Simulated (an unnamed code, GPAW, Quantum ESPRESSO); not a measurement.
# Photoemission of a BP sheet with a substitutional Fe in every 18 sites, part 4 of 6

What would XPS and angle-resolved spectra of a BP sheet with a substitutional Fe in every 18 sites look like?

unnamed code, Quantum ESPRESSO 7.5 and GPAW 26.7.0; DFT, PBE, plane-wave PAW, default files, scalar-relativistic (the session's first sound run).

So far, work function, upper face (eV): step 3 (relaxation) 4.49.

## Step 4: Bands, DOS and potential (continued)

Window up to 4.6 eV. Shell moments, by row:

```tsv
element	shell	occupied states an atom	centre of occupied part (eV)	rms width of occupied part (eV)	centre up to the window's top (eV)	rms width up to the window's top (eV)
Fe	4s	0.5341	-4.961	3.188	-0.5012	4.4
Fe	4p*	0.7913	-4.927	3.038	2.788	2.88
Fe	3d	6.976	-1.819	1.287	-0.9831	1.825
B	2s	0.9195	-8.89	3.2	-6.009	5.855
B	2p	2.609	-4.936	3.394	-2.463	4.507
P	3s	1.098	-11.14	2.381	-8.225	6.25
P	3p	3.255	-4.382	2.701	-3.073	3.73
```

Table of broadened DOS, unweighted empty DOS by E, zero at the Fermi level; read off at these points:

```tsv
E (eV)	broadened DOS, unweighted empty DOS (states/eV/cell)
-0.93	7.1e-5
-0.82	4.8e-4
-0.62	0.0122
-0.53	0.0452
-0.42	0.137
-0.23	0.705
-0.12	1.20
-0.03	1.72
0.17	2.30
0.28	2.40
0.38	2.53
0.57	3.20
0.68	3.65
0.78	4.09
0.97	4.91
1.07	5.35
1.18	5.85
1.38	7.05
1.48	7.73
1.57	8.34
1.68	8.66
1.88	7.89
1.98	6.98
2.08	6.05
2.27	4.85
2.38	4.62
2.48	4.52
2.67	4.56
2.77	4.90
2.88	5.60
3.08	7.61
3.17	8.37
3.27	8.71
3.48	8.68
3.58	8.92
3.67	9.65
3.88	11.9
3.98	12.5
```

The spectra weight each projected shell by its atomic cross section (Dirac–Hartree–Slater) and angular factor, for unpolarised light with the analyser at 54.7° from the beam. Broadening, on top of any smearing of the DOS itself: a Gaussian of 0.15 eV and a Lorentzian of 0.05 eV plus 0.05 times the binding energy (full widths), Fermi edge at 300 K. Each atom is damped by exp[−depth/(λ cos θ)], θ = 75° from the normal, λ from the universal curve. Curves are cut 10 eV under the photon energy, above any shell that the free atom's threshold puts out of reach, or at the lower edge of the window: 11.2 eV at 21.2 eV, 15.6 eV at 60 eV, 15.6 eV at 900 eV, 15.6 eV at 1486.7 eV and 15.6 eV at 9251.7 eV. A star in tables and legends marks shells that hold the states left over by the projection (1.0 % of the filled ones), a stand-in for orbitals that the files don't project on. Dipole terms alone, which is rough above 3 keV; no background, satellites or final-state effects.

How the area divides among the shells (%):

```tsv
shell	21.2 eV	60 eV	900 eV	1486.7 eV	9251.7 eV
Fe 4s	0.0	0.1	0.8	1.2	3.8
Fe 3d	12.1	50.0	27.9	18.9	2.1
B 2s	7.9	11.1	8.1	7.9	5.3
B 2p	61.7	13.6	0.7	0.4	0.0
P 3s	0.4	6.6	31.5	43.5	79.1
P 3p	17.6	18.7	30.7	27.6	9.4
```

The largest force component on a free atom is 0.028 eV/Å, so the atoms are at rest for these settings too. At the Fermi level the DOS is 6.29 states/eV a cell, and on the broadened curves Fe 3d holds 65 % of the total there.

## Step 5: The same cell in Quantum ESPRESSO

This step: DFT, PBE, plane waves, ultrasoft GBRV pseudopotentials, scalar-relativistic (Quantum ESPRESSO 7.5).

The main run's cell is run in Quantum ESPRESSO, with other potentials, to see which digits hang on the program.

File scf.in:

```
&control
  calculation = 'scf'
  prefix = 'pes'
  outdir = './tmp'
  pseudo_dir = './pp'
  tprnfor = .true.
  tefield = .true.
  dipfield = .true.
/
&system
  ibrav = 0
  nat = 18
  ntyp = 4
  ecutwfc = 40.0
  ecutrho = 200.0
  occupations = 'smearing'
  nbnd = 63
  smearing = 'fd'
  degauss = 0.0022
  nspin = 2
  starting_magnetization(1) = 0.188
  starting_magnetization(2) = 0.1
  edir = 3
  emaxpos = 0.98
  eopreg = 0.04
  eamp = 0.0
/
&electrons
  conv_thr = 1.1e-07
  mixing_beta = 0.3
  electron_maxstep = 120
  mixing_mode = 'local-TF'
/
ATOMIC_SPECIES
Fe 55.8450 fe_pbe_v1.5.uspp.F.UPF
B 10.8100 b_pbe_v1.4.uspp.F.UPF
B1 10.8100 b_pbe_v1.4.uspp.F.UPF
P 30.9738 p_pbe_v1.5.uspp.F.UPF
CELL_PARAMETERS angstrom
 9.630000000 0.000000000 0.000000000
 -4.815000000 8.339824638 0.000000000
 0.000000000 0.000000000 14.619139032
ATOMIC_POSITIONS crystal
Fe 0.555565512 0.443537515 0.534739460
B 0.769303910 0.551058262 0.484363422
B1 0.778895291 0.222262039 0.478659397
P 0.223238800 0.778027078 0.481079930
P 0.887227073 0.775425046 0.480166526
B1 0.111876440 0.222304708 0.478779393
B 0.450224010 0.551160484 0.483182496
B1 0.111737566 0.555160268 0.480700781
P 0.225715199 0.113791075 0.479107110
P 0.556580503 0.775496437 0.479442205
P 0.887266344 0.444617321 0.480133906
B 0.450078686 0.231609364 0.482080436
P 0.225834614 0.444703168 0.479607364
B1 0.111613257 0.889260105 0.480265189
P 0.889923260 0.111342617 0.474959467
B1 0.778887438 0.889384193 0.478774847
P 0.556573102 0.113774962 0.478705791
B1 0.446088968 0.889327431 0.479623532
K_POINTS automatic
6 6 1 0 0 0
```

The run is started by

```
$ OMP_NUM_THREADS=1 mpirun -n 8 pw.x -nk 4 -in scf.in > scf.out
```

Numbers of over 12 decimals in the logs are rounded to 6 here.

What it wrote:

```text
Program PWSCF v.7.5 starts

     This program is part of the open-source Quantum ESPRESSO suite
     for quantum simulation of materials; please cite
         "P. Giannozzi et al., J. Phys.:Condens. Matter 21 395502 (2009);
         "P. Giannozzi et al., J. Phys.:Condens. Matter 29 465901 (2017);
         "P. Giannozzi et al., J. Chem. Phys. 152 154105 (2020);
          URL
     in publications or presentations arising from this work. More details at

     Parallel version (MPI & OpenMP), running on       8 processor cores
     Number of MPI processes:                 8
     Threads/MPI process:                     1

     MPI processes distributed on     1 nodes
     14767 MiB available memory on the printing compute node when the environment starts

     Current dimensions of program PWSCF are:
     Max number of different atomic species (ntypx) = 10
     Max number of k-points (npk) =  40000
     Max angular momentum in pseudopotentials (lmaxx) =  4
     Presently no symmetry can be used with electric field

     K-points division:     npool     =       4
     R & G space division:  proc/nbgrp/npool/nimage =       2
     Subspace diagonalization in iterative solution of the eigenvalue problem:
     a serial algorithm will be used

     Parallelization info
     --------------------
     sticks:   dense  smooth     PW     G-vecs:    dense   smooth      PW
     Min        2271    1821    513               189165   135499   19855
     Max        2272    1822    514               189170   135506   19858
     Sum        4543    3643   1027               378335   271005   39713

     Using Slab Decomposition

     bravais-lattice index     =            0
     lattice parameter (alat)  =      18.1981  a.u.
     unit-cell volume          =    7923.2180 (a.u.)^3
     number of atoms/cell      =           18
     number of atomic types    =            4
     number of electrons       =        83.00
     number of Kohn-Sham states=           63
     kinetic-energy cutoff     =      40.0000  Ry
     charge density cutoff     =     200.0000  Ry
     scf convergence threshold =      1.1E-07
     mixing beta               =       0.3000
     number of iterations used =            8  local-TF  mixing
     Exchange-correlation=  SLA  PW   PBX  PBC
                           (   1   4   3   4   0   0   0)

     celldm(1)=  18.198063  celldm(2)=   0.000000  celldm(3)=   0.000000
     celldm(4)=   0.000000  celldm(5)=   0.000000  celldm(6)=   0.000000

     crystal axes: (cart. coord. in units of alat)
               a(1) = (   1.000000   0.000000   0.000000 )
               a(2) = (  -0.500000   0.866025   0.000000 )
               a(3) = (   0.000000   0.000000   1.518083 )

     reciprocal axes: (cart. coord. in units 2 pi/alat)
               b(1) = (  1.000000  0.577350 -0.000000 )
               b(2) = (  0.000000  1.154701  0.000000 )
               b(3) = (  0.000000 -0.000000  0.658726 )

     PseudoPot. # 1 for Fe read from file:
     ./pp/fe_pbe_v1.5.uspp.F.UPF
     Pseudo is Ultrasoft + core correction, Zval = 16.0
     Generated by new atomic code, or converted to UPF format
     Using radial grid of  861 points,  6 beta functions with:
                l(1) =   0
                l(2) =   0
                l(3) =   1
                l(4) =   1
                l(5) =   2
                l(6) =   2
     Q(r) pseudized with  8 coefficients,  rinner =    1.000   1.000   1.000
                                                       1.000   1.000

     PseudoPot. # 2 for B  read from file:
     ./pp/b_pbe_v1.4.uspp.F.UPF
     Pseudo is Ultrasoft + core correction, Zval =  3.0
     Generated by new atomic code, or converted to UPF format
     Using radial grid of  781 points,  4 beta functions with:
                l(1) =   0
                l(2) =   0
                l(3) =   1
                l(4) =   1
     Q(r) pseudized with  8 coefficients,  rinner =    1.100   1.100   1.100

     PseudoPot. # 3 for B  read from file:
     ./pp/b_pbe_v1.4.uspp.F.UPF
     Pseudo is Ultrasoft + core correction, Zval =  3.0
     Generated by new atomic code, or converted to UPF format
     Using radial grid of  781 points,  4 beta functions with:
                l(1) =   0
                l(2) =   0
                l(3) =   1
                l(4) =   1
     Q(r) pseudized with  8 coefficients,  rinner =    1.100   1.100   1.100

     PseudoPot. # 4 for P  read from file:
     ./pp/p_pbe_v1.5.uspp.F.UPF
     Pseudo is Ultrasoft + core correction, Zval =  5.0
     Generated by new atomic code, or converted to UPF format
     Using radial grid of  903 points,  6 beta functions with:
                l(1) =   0
                l(2) =   0
                l(3) =   1
                l(4) =   1
                l(5) =   2
                l(6) =   2
     Q(r) pseudized with  8 coefficients,  rinner =    1.300   1.300   1.300
                                                       1.300   1.300

     atomic species   valence    mass     pseudopotential
     Fe               16.00    55.84500     Fe( 1.00)
     B                 3.00    10.81000     B ( 1.00)
     B1                3.00    10.81000     B ( 1.00)
     P                 5.00    30.97380     P ( 1.00)

     Starting magnetic structure
     atomic species   magnetization
     Fe              0.188
     B               0.100
     B1              0.000
     P               0.000

     No symmetry found

   Cartesian axes

     site n.     atom                  positions (alat units)
         1        Fe     tau(   1) = (   0.3337968   0.3841148   0.8117789  )
         2        B      tau(   2) = (   0.4937748   0.4772305   0.7353039  )
         3        B1     tau(   3) = (   0.6677643   0.1924846   0.7266447  )
         4        P      tau(   4) = (  -0.1657747   0.6737912   0.7303193  )
         5        P      tau(   5) = (   0.4995146   0.6715378   0.7289326  )
         6        B1     tau(   6) = (   0.0007241   0.1925215   0.7268268  )
         7        B      tau(   7) = (   0.1746438   0.4773190   0.7335111  )
         8        B1     tau(   8) = (  -0.1658426   0.4807829   0.7297437  )
         9        P      tau(   9) = (   0.1688197   0.0985460   0.7273243  )
        10        P      tau(  10) = (   0.1688323   0.6715996   0.7278330  )
        11        P      tau(  11) = (   0.6649577   0.3850499   0.7288831  )
        12        B      tau(  12) = (   0.3342740   0.2005796   0.7318381  )
        13        P      tau(  13) = (   0.0034830   0.3851242   0.7280838  )
[...]
k = 0.1667 0.0962 0.0000 ( 33864 PWs)   bands (ev):

[...]
1.8813   1.9419   2.2061   2.3756   2.4243   2.6013   2.8295

          k = 0.1667 0.2887 0.0000 ( 33888 PWs)   bands (ev):

[...]
1.9825   2.3579   2.4055   2.4973   2.6100   2.6442   2.8096

          k = 0.1667 0.4811 0.0000 ( 33828 PWs)   bands (ev):

[...]
2.3032   2.4888   2.6190   2.7077   2.7739   2.8536   3.0065

          k = 0.1667-0.4811 0.0000 ( 33828 PWs)   bands (ev):

[...]
2.3059   2.4889   2.6196   2.7067   2.7727   2.8538   3.0053

          k = 0.1667-0.2887 0.0000 ( 33888 PWs)   bands (ev):

[...]
1.9852   2.3584   2.4039   2.4984   2.6094   2.6400   2.8095

          k = 0.1667-0.0962 0.0000 ( 33864 PWs)   bands (ev):

[...]
1.8873   1.9370   2.2099   2.3745   2.4221   2.6013   2.8270

          k = 0.3333 0.1925 0.0000 ( 33856 PWs)   bands (ev):

[...]
2.1822   2.2763   2.4091   2.5195   2.6914   2.7948   2.8002

          k = 0.3333 0.3849 0.0000 ( 33828 PWs)   bands (ev):

[...]
2.3016   2.4864   2.6215   2.7093   2.7710   2.8553   3.0072

          k = 0.3333 0.5774 0.0000 ( 33792 PWs)   bands (ev):

[...]
2.2173   2.3614   2.5709   2.9530   3.0000   3.0010   3.0639

          k = 0.3333-0.3849 0.0000 ( 33828 PWs)   bands (ev):

[...]
2.3056   2.4877   2.6207   2.7076   2.7718   2.8546   3.0057

          k = 0.3333-0.1925 0.0000 ( 33856 PWs)   bands (ev):

[...]
2.1804   2.2830   2.4055   2.5200   2.6908   2.7916   2.8017

          k = 0.3333 0.0000 0.0000 ( 33888 PWs)   bands (ev):

[...]
1.9808   2.3594   2.4069   2.4967   2.6103   2.6481   2.8073

          k =-0.5000-0.2887 0.0000 ( 33818 PWs)   bands (ev):

[...]
k =-0.5000-0.0962 0.0000 ( 33828 PWs)   bands (ev):

[...]
k =-0.5000 0.0962 0.0000 ( 33828 PWs)   bands (ev):

[...]
k =-0.5000-0.8660 0.0000 ( 33818 PWs)   bands (ev):

[...]
------ SPIN DOWN ----------

          k = 0.0000 0.0000 0.0000 ( 33895 PWs)   bands (ev):

[...]
k = 0.0000 0.1925 0.0000 ( 33864 PWs)   bands (ev):

[...]
k = 0.0000 0.3849 0.0000 ( 33856 PWs)   bands (ev):

[...]
k = 0.0000-0.5774 0.0000 ( 33818 PWs)   bands (ev):

[...]
k = 0.1667 0.0962 0.0000 ( 33864 PWs)   bands (ev):

[...]
k = 0.1667 0.2887 0.0000 ( 33888 PWs)   bands (ev):

[...]
k = 0.1667 0.4811 0.0000 ( 33828 PWs)   bands (ev):

[...]
k = 0.1667-0.4811 0.0000 ( 33828 PWs)   bands (ev):

[...]
k = 0.1667-0.2887 0.0000 ( 33888 PWs)   bands (ev):

[...]
k = 0.1667-0.0962 0.0000 ( 33864 PWs)   bands (ev):

[...]
k = 0.3333 0.1925 0.0000 ( 33856 PWs)   bands (ev):

[...]
k = 0.3333 0.3849 0.0000 ( 33828 PWs)   bands (ev):

[...]
k = 0.3333 0.5774 0.0000 ( 33792 PWs)   bands (ev):

[...]
2.2383   2.3667   2.5533   2.9692   3.0186   3.0202   3.0771

          k = 0.3333-0.3849 0.0000 ( 33828 PWs)   bands (ev):

[...]
2.3054   2.4872   2.6219   2.7143   2.7753   2.8765   3.0213

          k = 0.3333-0.1925 0.0000 ( 33856 PWs)   bands (ev):

[...]
2.1552   2.2650   2.4438   2.5470   2.7079   2.7992   2.8181

          k = 0.3333 0.0000 0.0000 ( 33888 PWs)   bands (ev):

[...]
1.9851   2.3834   2.4246   2.5031   2.6295   2.6603   2.7663

          k =-0.5000-0.2887 0.0000 ( 33818 PWs)   bands (ev):

[...]
2.4724   2.5606   2.5959   2.6546   2.7629   2.8314   2.8694

          k =-0.5000-0.0962 0.0000 ( 33828 PWs)   bands (ev):

[...]
2.3012   2.4849   2.6216   2.7158   2.7743   2.8759   3.0236

          k =-0.5000 0.0962 0.0000 ( 33828 PWs)   bands (ev):

[...]
0.2973   0.9052   1.0815   1.4600   1.7064   1.7679   1.9430   2.0957
     2.3023   2.4853   2.6209   2.7156   2.7757   2.8754   3.0234

          k =-0.5000-0.8660 0.0000 ( 33818 PWs)   bands (ev):

   -87.9101 -54.1222 -54.1107 -53.9186 -15.5985 -15.3666 -14.7417 -14.4581
   -13.4015 -13.3874 -13.3306 -13.2659 -10.6456 -10.4038  -9.9213  -9.6411
    -9.4602  -8.4893  -7.5015  -7.3086  -7.2304  -6.7975  -6.7192  -6.3672
    -6.0842  -6.0769  -5.9903  -5.9018  -5.5191  -5.1977  -5.0277  -4.7450
    -4.7375  -4.3302  -4.0849  -3.6892  -3.6044  -3.5765  -3.4919  -2.8098
    -2.2432  -2.1155  -1.4101  -1.0941  -0.5687  -0.5424  -0.3684   0.0434
     0.1928   0.6235   0.8167   1.6110   1.6935   1.8271   2.3094   2.4492
     2.4737   2.5582   2.5918   2.6563   2.7640   2.8322   2.8735

     the Fermi energy is    -2.2138 ev

!    total energy              =    -431.75882879 Ry
     estimated scf accuracy    <       0.00000004 Ry
     smearing contrib. (-TS)   =      -0.00209698 Ry
     internal energy E=F+TS    =    -431.75673181 Ry

     The total energy is F=E-TS. E is the sum of the following terms:
     one-electron contribution =   -1235.47738075 Ry
     hartree contribution      =     626.16263262 Ry
     xc contribution           =    -102.65961589 Ry
     ewald contribution        =     280.21737469 Ry
     electric field correction =       0.00025752 Ry

     total magnetization       =     1.00 Bohr mag/cell
     absolute magnetization    =     2.59 Bohr mag/cell

     convergence has been achieved in  21 iterations

     negative rho (up, down):  2.537E-03 7.707E-04

     Forces acting on atoms (cartesian axes, Ry/au):

     atom    1 type  1   force =    -0.00023146    0.00037777   -0.00121514
     atom    2 type  2   force =     0.00172722    0.00076189    0.00034873
     atom    3 type  3   force =     0.00021944    0.00020130    0.00005820
     atom    4 type  4   force =    -0.00006371   -0.00021486   -0.00000029
     atom    5 type  4   force =    -0.00002912   -0.00044405   -0.00004644
     atom    6 type  3   force =    -0.00017828    0.00015598   -0.00004154
     atom    7 type  2   force =    -0.00172083    0.00064954    0.00106420
     atom    8 type  3   force =     0.00019483   -0.00010060   -0.00078342
     atom    9 type  4   force =     0.00031831    0.00021784   -0.00015671
     atom   10 type  4   force =     0.00042246   -0.00061672   -0.00018894
     atom   11 type  4   force =    -0.00036379    0.00011860    0.00007407
     atom   12 type  2   force =    -0.00009124   -0.00211522    0.00138975
     atom   13 type  4   force =     0.00028502   -0.00000827    0.00001315
     atom   14 type  3   force =     0.00025352    0.00027456   -0.00044466
     atom   15 type  4   force =     0.00003599   -0.00002471   -0.00000026
     atom   16 type  3   force =     0.00008315    0.00026922    0.00011151
     atom   17 type  4   force =    -0.00038002    0.00028808   -0.00008907
     atom   18 type  3   force =    -0.00048150    0.00020967   -0.00009315

     Total force =     0.004393     Total SCF correction =     0.000111

     XML data file, charge density, pseudopotentials, collected wavefunctions

     Called by init_run:

     Called by electrons:

     Called by c_bands:

     Called by *egterg:

     Called by h_psi:

     General routines

     Parallel routines

=------------------------------------------------------------------------------=
   JOB DONE.
=------------------------------------------------------------------------------=
[key lines of the parts left out:]
Dipole field          0.0006 Ry au,
```

This step gave:

- free energy: -5874.3781 eV
- Fermi energy: -2.214 eV
- absolute magnetization: 2.59 μB
- magnetization: 1 μB

The cell carries a net spin moment of 1.00 μB and an absolute one of 2.59 μB.

## Step 6: Quantum ESPRESSO: planar potential

pp.x writes the bare plus Hartree potential and average.x takes its planar mean, whose flat part in the vacuum is the vacuum level.

File pp.in:

```
&inputpp
  prefix = 'pes'
  outdir = './tmp'
  filplot = 'v.dat'
  plot_num = 11
/
```

File average.in:

```
1
v.dat
1.0
400
3
3.779
```

The run is started by

```
$ OMP_NUM_THREADS=1 pp.x -in pp.in > pp.out
$ OMP_NUM_THREADS=1 average.x < average.in > average.out
```

What it wrote:

```text
[banner, memory and clock lines left out]
Program POST-PROC v.7.5 starts

          URL

     ./tmp/pes.save/

     IMPORTANT: XC functional enforced from input :
     Exchange-correlation= PBE
                           (   1   4   3   4   0   0   0)
     Any further DFT definition will be discarded
     Please, verify this is what you really want

     G-vector sticks info

     Check: negative core charge=   -0.000003

     negative rho (up, down):  2.537E-03 7.707E-04

     Adding external electric field

     Computed dipole along edir(3) :
        Dipole                0.4030 Ry au,          1.0242 Debye
        Dipole field          0.0006 Ry au,

        Potential amp.       -0.0339 Ry
        Total length         26.5211 bohr

     Adding external electric field

     Computed dipole along edir(3) :
        Dipole                0.4030 Ry au,          1.0242 Debye
        Dipole field          0.0006 Ry au,

        Potential amp.       -0.0339 Ry
        Total length         26.5211 bohr

     Calling punch_plot, plot_num =  11

     Adding external electric field

     Computed dipole along edir(3) :
        Dipole                0.4030 Ry au,          1.0242 Debye
        Dipole field          0.0006 Ry au,

        Potential amp.       -0.0339 Ry
        Total length         26.5211 bohr

     Writing data to file  v.dat
     Message from routine chdens:
     namelist plot not found or invalid, exiting
```

Numbers from this step:

```yaml
work_function_upper_face: 4.502 eV
```

From the Fermi level. The planar mean, electrostatic potential by z:

```tsv
z (Å)	planar mean, electrostatic potential (eV)
0.0	4.74
0.5	4.98
1.0	4.98
1.5	4.98
2.0	4.98
2.5	4.98
3.0	4.98
3.5	4.98
4.0	4.97
4.5	4.95
5.0	4.82
5.5	4.25
6.0	1.75
6.5	-7.99
7.0	-20.3
7.5	-10.4
8.0	-0.499
8.5	3.26
9.0	4.22
9.5	4.43
10.0	4.49
10.5	4.50
11.0	4.50
11.5	4.50
12.0	4.50
12.5	4.50
13.0	4.50
13.5	4.50
14.0	4.50
14.5	4.64
```

(Continued in part 5 of 6.)

[Logs are printed without paths, hosts, clocks, repeated set-up lines and the standing remarks that a program may print on its own settings, such as how far it seeks lower states.]

[Hosts, paths, dates, database ids (printed as entryN), source tags and the programs' standing remarks are cut or masked in the printed files.]

[Maps of the electrostatic potential energy from the unnamed code leave out the sawtooth potential of an applied field or a dipole correction, so their vacuum need not be flat; work functions include it.]
